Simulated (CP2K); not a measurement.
# Near-edge X-ray absorption of cyclopentanone by TDDFT

Where do the core excitations of cyclopentanone lie (O K edge), and which settings decide that?

Program: CP2K 2026.2. Level of theory: linear-response TDDFT with core-valence separation, all-electron GAPW. Results are calculated unless marked as measured.

## 1. The starting structure

Bond lengths: O1–C2 1.224 Å, C2–C3 1.507 Å, C3–C4 1.524 Å, C4–C5 1.523 Å, C2–C6 1.507 Å, C5–C6 1.523 Å, C3–H7 1.092 Å, C3–H8 1.094 Å, C4–H9 1.094 Å, C4–H10 1.097 Å, C5–H11 1.097 Å, C5–H12 1.094 Å, C6–H13 1.094 Å, C6–H14 1.092 Å. Angles: O1–C2–C3 123.9°, O1–C2–C6 123.9°, C3–C2–C6 112.2°, C2–C3–C4 101.8°, C2–C3–H7 111.4°, C2–C3–H8 109.0°, C4–C3–H7 111.9°, C4–C3–H8 111.5°, H7–C3–H8 111.0°, C3–C4–C5 104.5°, C3–C4–H9 112.1°, C3–C4–H10 110.0°, C5–C4–H9 112.4°, C5–C4–H10 109.9°.

## 2. Geometry

The start structure is a rough guess, built from the bonding pattern.

File run.inp:

```
&GLOBAL
  PROJECT mol
  RUN_TYPE GEO_OPT
  PRINT_LEVEL LOW
  PREFERRED_DIAG_LIBRARY SCALAPACK
&END GLOBAL
&MOTION
  &GEO_OPT
    OPTIMIZER BFGS
    MAX_ITER 60
    MAX_FORCE 6.0E-4
    MAX_DR 6.0E-3
    RMS_DR 3.0E-3
  &END GEO_OPT
&END MOTION
&FORCE_EVAL
  &DFT
    BASIS_SET_FILE_NAME BASIS_MOLOPT_UZH
    POTENTIAL_FILE_NAME POTENTIAL_UZH
    CHARGE 0
    &MGRID
      CUTOFF 320
      REL_CUTOFF 40
    &END MGRID
    &SCF
      EPS_SCF 1.0E-6
      MAX_SCF 60
    &END SCF
    &XC
      &XC_FUNCTIONAL PBE
      &END XC_FUNCTIONAL
    &END XC
  &END DFT
  &SUBSYS
    &CELL
      ABC 12 12 12
      PERIODIC XYZ
    &END CELL
    &TOPOLOGY
      &CENTER_COORDINATES
      &END CENTER_COORDINATES
    &END TOPOLOGY
    &COORD
      O     1.053900    2.264200   -0.409200
      C     0.544100    1.168900   -0.211200
      C     1.331000   -0.101100   -0.016400
      C     0.241800   -1.160800   -0.125200
      C    -1.006100   -0.481100    0.421900
      C    -0.942500    0.935700   -0.134400
      H     2.093400   -0.220100   -0.788900
      H     1.781700   -0.091300    0.980000
      H     0.496100   -2.070600    0.426400
      H     0.087100   -1.434300   -1.176200
      H    -0.967300   -0.456700    1.517900
      H    -1.924300   -0.997900    0.128100
      H    -1.363700    0.989200   -1.142300
      H    -1.425100    1.655900    0.529500
    &END COORD
    &KIND O
      BASIS_SET TZV2P-MOLOPT-PBE-GTH-q6
      POTENTIAL GTH-PBE-q6
    &END KIND
    &KIND C
      BASIS_SET TZV2P-MOLOPT-PBE-GTH-q4
      POTENTIAL GTH-PBE-q4
    &END KIND
    &KIND H
      BASIS_SET TZV2P-MOLOPT-PBE-GTH-q1
      POTENTIAL GTH-PBE-q1
    &END KIND
  &END SUBSYS
&END FORCE_EVAL
```

Launch:

```console
$ OMP_NUM_THREADS=2 cp2k.psmp -i run.inp -o run.out
```

Numbers of over 12 decimals in the logs are rounded to 6 here.

The program printed:

```text
 [... set-up and first SCF ...]
    14 DIIS/Diag.  0.16E-05    1.5     0.00000080       -49.2208521521 -1.53E-12
  *** SCF run converged in    14 steps ***
  Electronic density on regular grids:        -33.9999999914        0.0000000086
  Core density on regular grids:               33.9999999976       -0.0000000024
  Total charge density on r-space grids:        0.0000000062
  Total charge density g-space grids:           0.0000000062
  Overlap energy of the core charge distribution:               2.68084e-06
[...]
Total charge density on r-space grids:        0.0000000322
  Total charge density g-space grids:           0.0000000322
  Overlap energy of the core charge distribution:               2.38485e-06
  Self energy of the core charge distribution:               -119.450676
  Core Hamiltonian energy:                                     36.719960
  Hartree energy:                                              48.605367
  Exchange-correlation energy:                                -15.100320
  Total energy:                                               -49.225667
 ENERGY| Total FORCE_EVAL ( QS ) energy [hartree]            -49.225667
```

Elapsed: 3.9 min, on 2 threads of Arm Neoverse V1, shared host; peak memory 1 GiB.

The optimisation converged. Bond lengths (Å): O1–C2 1.220, C2–C3 1.531, C2–C6 1.531, C3–C4 1.536, C4–C5 1.546, C5–C6 1.535, C–H 1.097 to 1.103.

## 3. O K edge, PBEh(45%), aug-cc-pVDZ

One atom of each bonding pattern is excited: O1 (bonded to C).

File run.inp:

```
&GLOBAL
  PROJECT mol
  RUN_TYPE ENERGY
  PRINT_LEVEL LOW
  PREFERRED_DIAG_LIBRARY SCALAPACK
&END GLOBAL
&FORCE_EVAL
  &DFT
    BASIS_SET_FILE_NAME EMSL_BASIS_SETS
    POTENTIAL_FILE_NAME POTENTIAL
    AUTO_BASIS RI_XAS MEDIUM
    CHARGE 0
    &MGRID
      CUTOFF 300
      REL_CUTOFF 50
      NGRIDS 5
    &END MGRID
    &QS
      METHOD GAPW
    &END QS
    &POISSON
      PERIODIC NONE
      PSOLVER WAVELET
    &END POISSON
    &SCF
      SCF_GUESS ATOMIC
      EPS_SCF 1.0E-07
      MAX_SCF 60
    &END SCF
    &XC
      &XC_FUNCTIONAL
        &HYB_GGA_XC_PBEH
          _BETA 0.45
        &END HYB_GGA_XC_PBEH
      &END XC_FUNCTIONAL
      &HF
        FRACTION 0.45
        &MEMORY
          MAX_MEMORY 6000
        &END MEMORY
      &END HF
    &END XC
    &XAS_TDP
      &DONOR_STATES
        DEFINE_EXCITED BY_INDEX
        ATOM_LIST 1
        STATE_TYPES 1s
        N_SEARCH 6
        LOCALIZE
      &END DONOR_STATES
      TAMM_DANCOFF T
      N_EXCITED 30
      GRID O 150 200
      &KERNEL
        RI_REGION 3
        &XC_FUNCTIONAL
          &HYB_GGA_XC_PBEH
            _BETA 0.45
          &END HYB_GGA_XC_PBEH
        &END XC_FUNCTIONAL
        &EXACT_EXCHANGE
          FRACTION 0.45
        &END EXACT_EXCHANGE
      &END KERNEL
    &END XAS_TDP
    &LOCALIZE
    &END LOCALIZE
  &END DFT
  &SUBSYS
    &CELL
      ABC 13 13 13
      PERIODIC NONE
    &END CELL
    &TOPOLOGY
      &CENTER_COORDINATES
      &END CENTER_COORDINATES
    &END TOPOLOGY
    &COORD
      O     1.104271    2.293343   -0.405171
      C     0.580792    1.207612   -0.214615
      C     1.318711   -0.122635   -0.041061
      C     0.223660   -1.195747   -0.126074
      C    -1.035717   -0.488974    0.426733
      C    -0.923545    0.945551   -0.108573
      H     2.135938   -0.215701   -0.766813
      H     1.783004   -0.104318    0.959603
      H     0.470036   -2.111735    0.425114
      H     0.059602   -1.481999   -1.175990
      H    -1.002906   -0.480826    1.527024
      H    -1.965665   -0.991629    0.133601
      H    -1.336234    1.026525   -1.128323
      H    -1.411949    1.720533    0.494547
    &END COORD
    &KIND O
      BASIS_SET aug-cc-pVDZ
      POTENTIAL ALL
    &END KIND
    &KIND C
      BASIS_SET aug-cc-pVDZ
      POTENTIAL ALL
    &END KIND
    &KIND H
      BASIS_SET aug-cc-pVDZ
      POTENTIAL ALL
    &END KIND
  &END SUBSYS
&END FORCE_EVAL
```

The program printed:

```text
[banner, memory and clock lines left out]
 [... set-up lines ...]
 [... banner ...]
 TOTAL NUMBERS AND MAXIMUM NUMBERS
  Total number of            - Atomic kinds:                                   3
                             - Atoms:                                         14
                             - Shell sets:                                    88
                             - Shells:                                        94
                             - Primitive Cartesian functions:                158
                             - Cartesian basis functions:                    222
                             - Spherical basis functions:                    210
  Maximum angular momentum of the orbital basis functions:                     2
 SCF PARAMETERS         Density guess:                                    ATOMIC
                        max_scf:                                              60
                        max_scf_history:                                       0
                        max_diis:                                              4
                        eps_scf:                                        1.00E-07
                        eps_scf_history:                                0.00E+00
                        eps_diis:                                       1.00E-01
                        eps_eigval:                                     1.00E-05
                        level_shift [a.u.]:                             0.000000
                        Mixing method:                           DIRECT_P_MIXING
                        No outer SCF
 Extrapolation method: initial_guess
 Number of electrons:                                                         46
 Number of occupied orbitals:                                                 23
 Number of molecular orbitals:                                                23
 Number of orbital functions:                                                210
 Number of independent orbital functions:                                    210
 SCF WAVEFUNCTION OPTIMIZATION
  Step     Update method      Time    Convergence         Total energy    Change
     1 P_Mix/Diag. 0.40E+00   22.2     0.50227883      -272.0539767655 -2.72E+02
     2 P_Mix/Diag. 0.40E+00    4.1     0.27546543      -271.1140197550  9.40E-01
     3 P_Mix/Diag. 0.40E+00    4.1     0.16324168      -270.7037804321  4.10E-01
     4 P_Mix/Diag. 0.40E+00    4.1     0.10788051      -270.5165092129  1.87E-01
     5 P_Mix/Diag. 0.40E+00    4.0     0.07492524      -270.4259912959  9.05E-02
     6 DIIS/Diag.  0.46E-02    4.2     0.06151762      -270.3797738141  4.62E-02
     7 DIIS/Diag.  0.17E-02    4.3     0.00004284      -270.3224769325  5.73E-02
     8 DIIS/Diag.  0.16E-02    4.5     0.00470804      -270.3224771388 -2.06E-07
     9 DIIS/Diag.  0.34E-02    4.1     0.00102974      -270.3224823196 -5.18E-06
    10 DIIS/Diag.  0.32E-03    4.1     0.00039443      -270.3224851868 -2.87E-06
    11 DIIS/Diag.  0.11E-03    4.0     0.00010344      -270.3224853347 -1.48E-07
    12 DIIS/Diag.  0.50E-04    4.1     0.00003166      -270.3224853496 -1.50E-08
    13 DIIS/Diag.  0.58E-05    4.2     0.00000518      -270.3224853509 -1.32E-09
    14 DIIS/Diag.  0.97E-05    4.1     0.00000462      -270.3224853510 -2.59E-11
    15 DIIS/Diag.  0.89E-05    4.1     0.00000242      -270.3224853510 -1.55E-11
    16 DIIS/Diag.  0.61E-06    4.1     0.00000036      -270.3224853510 -2.06E-11
    17 DIIS/Diag.  0.57E-06    4.1     0.00000037      -270.3224853510 -7.96E-13
    18 DIIS/Diag.  0.14E-06    4.1     0.00000012      -270.3224853510 -1.14E-13
    19 DIIS/Diag.  0.68E-07    4.0     0.00000005      -270.3224853510 -3.41E-13
  *** SCF run converged in    19 steps ***
  Electronic density on regular grids:        -34.7970292872       11.2029707128
  Core density on regular grids:               46.0000000000       -0.0000000000
  Hard and soft densities (Lebedev):         -240.0564810365     -228.8535098858
  Total Rho_soft + Rho1_hard - Rho1_soft      -46.0000004379
  Total charge density (r-space):              -0.0000004379
  Total Rho_soft + Rho0_soft (g-space):        -0.0000005188
  Overlap energy of the core charge distribution:               7.22282e-06
  Self energy of the core charge distribution:               -229.757645
  Core Hamiltonian energy:                                    -39.238912
  Hartree energy:                                              85.113292
  Exchange-correlation energy:                                 -9.223257
  Hartree-Fock Exchange energy:                               -16.644921
  GAPW| Exc from hard and soft atomic rho1:                   -12.559875
  GAPW| local Eh = 1 center integrals:                        -48.011174
  Total energy:                                              -270.322485
  !===========================================================================!
  !                              XAS TDP                                      !
  !    Starting TDDFPT driven X-rays absorption spectroscopy calculations     !
  !===========================================================================!
  # Create and initialize the XAS_TDP environment
 LOCALIZE| The spread relative to a set of orbitals is computed
 LOCALIZE| Orbitals to be localized: Those with index between          1 and        6
 LOCALIZE| Spread defined by the Berry phase operator
 LOCALIZE| Optimal unitary transformation generated by Jacobi algorithm
  XAS_TDP| Reference calculation: Restricted Closed-Shell Kohn-Sham
  XAS_TDP| Tamm-Dancoff Approximation (TDA): On
  XAS_TDP| Transition Dipole Representation: VELOCITY
  XAS_TDP| EPS_PGF_XAS: 1.0E-05 (= EPS_PGF_ORB)
  XAS_TDP| EPS_FILTER: 1.0E-10
  XAS_TDP| Radial Grid(s) Info: Kind,  na,  nr
                                   O, 150, 200
  XAS_TDP| RI Region's Radius:  3.00 Ang
  XAS_TDP| XC Kernel Functional(s) used for the kernel:
 [... set-up lines ...]
  XAS_TDP| Exact Exchange Kernel: Yes
  EXACT_EXCHANGE| Scale: 0.450
  EXACT_EXCHANGE| Potential : Coulomb
  EXACT_EXCHANGE| EPS_SCREENING: 1.0E-08
  XAS_TDP| Overlap matrix occupation:  1.00
  # Localizing core orbitals for better identification
    Spread Functional     sum_in -w_i ln(|z_in|^2)    sum_in w_i(1-|z_in|^2)
                          sum_in w_i(1-|z_in|^2)/n
    Initial Spread (Berry) :                 8.2656119598        7.9891282213
                                             1.3315213702
    Localization by iterative Jacobi rotation
    Localization  for spin   1 converged in      3 iterations
    Spread Functional     sum_in -w_i ln(|z_in|^2)    sum_in w_i(1-|z_in|^2)
                          sum_in w_i(1-|z_in|^2)/n
    Total Spread (Berry) :                   0.5455442898        0.5449855461
                                             0.0908309243
  # Diagonalize localized MOs wrt the KS matrix in the subspace of each excited
    atom for better donor state identification.
  # Assign the relevant subset of the    6  lowest energy MOs to excited atoms
                    Associated    Associated        Distance to   MO spread (Ang^2)
  Spin  MO index    atom index     atom kind    MO center (Ang)   -w_i ln(|z_ij|^2)
     1         1             1             O          1.256E-04           1.498E-02
  # Integrating the xc kernel on the atomic grids ...
      Excited atom, natoms in RI_REGION:
                 1                    8
  # Computing the RI 3-center Coulomb integrals ...
  # Computing the RI 3-center Exchange integrals for batch    1(/   1) of 1 atoms of kind: O
  # Start of calculations for donor state of type 1s for atom   1 of kind O
    The following localized MO(s) have been associated with the donor state(s)
    based on the overlap with the components of a minimal STO basis:
                                             Spin   MO index     overlap(sum)
                                                1          1          0.99549
    The next best overlap for spin 1 is 0.00000 for MO with index    1
    Mulliken population analysis retricted to the associated MO(s) yields:
                                                  Spin  MO index     charge
                                                     1         1      0.996
    Calculations done:
    First singlet XAS excitation energy (eV):                526.634901
  !===========================================================================!
  !     End of TDDFPT driven X-rays absorption spectroscopy calculations      !
  !===========================================================================!
 ENERGY| Total FORCE_EVAL ( QS ) energy [hartree]           -270.322485
```

It took 1.7 min on 2 threads; peak memory 2.2 GiB; 3.1 min of CPU time.

210 basis functions. The leading line of an atom is its first one with 35 % of the strongest within 2.5 eV of its lowest line over the strength cut. The first lines with a strength over 0.0015, states within 0.01 eV together:

| atom | energy (eV) | states | strength, one atom |
| --- | --- | --- | --- |
| O1 (bonded to C) | 526.63 | 1 | 0.0428 |
|  | 533.95 | 2 | 0.0027 |
|  | 534.58 | 2 | 0.0029 |
|  | 535.43 | 1 | 0.0023 |
|  | 535.65 | 1 | 0.0015 |
|  | 536.17 | 1 | 0.0025 |
|  | 536.66 | 1 | 0.0181 |

On this uncorrected scale the thresholds (GW2X ionisation energy less its shift, from the run below) lie at O1 532.7 eV; lines above them are discretised continuum.

Broadened with Gaussians of full width 0.5 eV, alike atoms added (oscillator strength per eV; rows of zeros left out):

| E (eV) | sum |
| --- | --- |
| 526.00 | 0.001 |
| 526.25 | 0.016 |
| 526.50 | 0.065 |
| 526.75 | 0.069 |
| 527.00 | 0.019 |
| 527.25 | 0.001 |
| 531.50 | 0.001 |
| 531.75 | 0.003 |
| 532.00 | 0.004 |
| 532.25 | 0.002 |
| 532.50 | 0.003 |
| 532.75 | 0.005 |
| 533.00 | 0.003 |
| 533.25 | 0.001 |
| 533.50 | 0.001 |
| 533.75 | 0.004 |
| 534.00 | 0.007 |
| 534.25 | 0.007 |
| 534.50 | 0.010 |
| 534.75 | 0.008 |
| 535.00 | 0.003 |
| 535.25 | 0.006 |
| 535.50 | 0.008 |
| 535.75 | 0.008 |
| 536.00 | 0.010 |
| 536.25 | 0.013 |
| 536.50 | 0.027 |

## 4. GW2X correction, O K edge

Changed: GW2X switched on. The orbitals of the earlier run with this functional and basis are copied in, so most of the SCF is skipped.

run.inp: that of step 3 with these lines changed.

```diff
@@ -25,3 +25,3 @@
     &SCF
-      SCF_GUESS ATOMIC
+      SCF_GUESS RESTART
       EPS_SCF 1.0E-07
@@ -64,2 +64,4 @@
       &END KERNEL
+      &GW2X
+      &END GW2X
     &END XAS_TDP
```

The program printed:

```text
 [... SCF ...]
 Total energy:                                              -270.322485
 [...]
  # Start of calculations for donor state of type 1s for atom   1 of kind O
    The following localized MO(s) have been associated with the donor state(s)
    based on the overlap with the components of a minimal STO basis:
                                             Spin   MO index     overlap(sum)
                                                1          1          0.99549
    The next best overlap for spin 1 is 0.00000 for MO with index    1
    Mulliken population analysis retricted to the associated MO(s) yields:
                                                  Spin  MO index     charge
                                                     1         1      0.996
    - GW2X correction for donor MO with spin  1 and MO index    1:
                             iteration                convergence (eV)
                                     1                       16.379226
                                     2                        5.096443
                                     3                        0.161362
                                     4                        0.000129
      Final GW2X shift for this donor MO (eV):   4.884361
    Calculations done:
    First singlet XAS excitation energy (eV):                531.519265
    Ionization potentials for XPS (GW2X):                    537.601825
  !===========================================================================!
  !     End of TDDFPT driven X-rays absorption spectroscopy calculations      !
  !===========================================================================!
 ENERGY| Total FORCE_EVAL ( QS ) energy [hartree]           -268.883146
```

It took 32 s on 2 threads; peak memory 2.3 GiB.

The closing ENERGY line (-268.883 Ha) differs from the SCF total energy (-270.322 Ha); it is printed after the GW2X step and isn't used here.

Against PBEh(45%) in aug-cc-pVDZ, the leading line moves by +4.89 eV, to 531.52 eV.

| atom | GW2X shift (eV) | core ionisation energy (eV) | leading line (eV) | term value (eV) |
| --- | --- | --- | --- | --- |
| O1 | 4.88 | 537.60 | 531.52 | 6.08 |

[end of part 1 of 2]

[Banner, clock and machine lines of the logs are left out without a mark of their own.]

[Logs are printed without paths, hosts, clocks, repeated set-up lines and the standing remarks that a program may print on its own settings, such as how far it seeks lower states.]

[Hosts, paths, dates, database ids (printed as entryN), source tags and the programs' standing remarks are cut or masked in the printed files.]
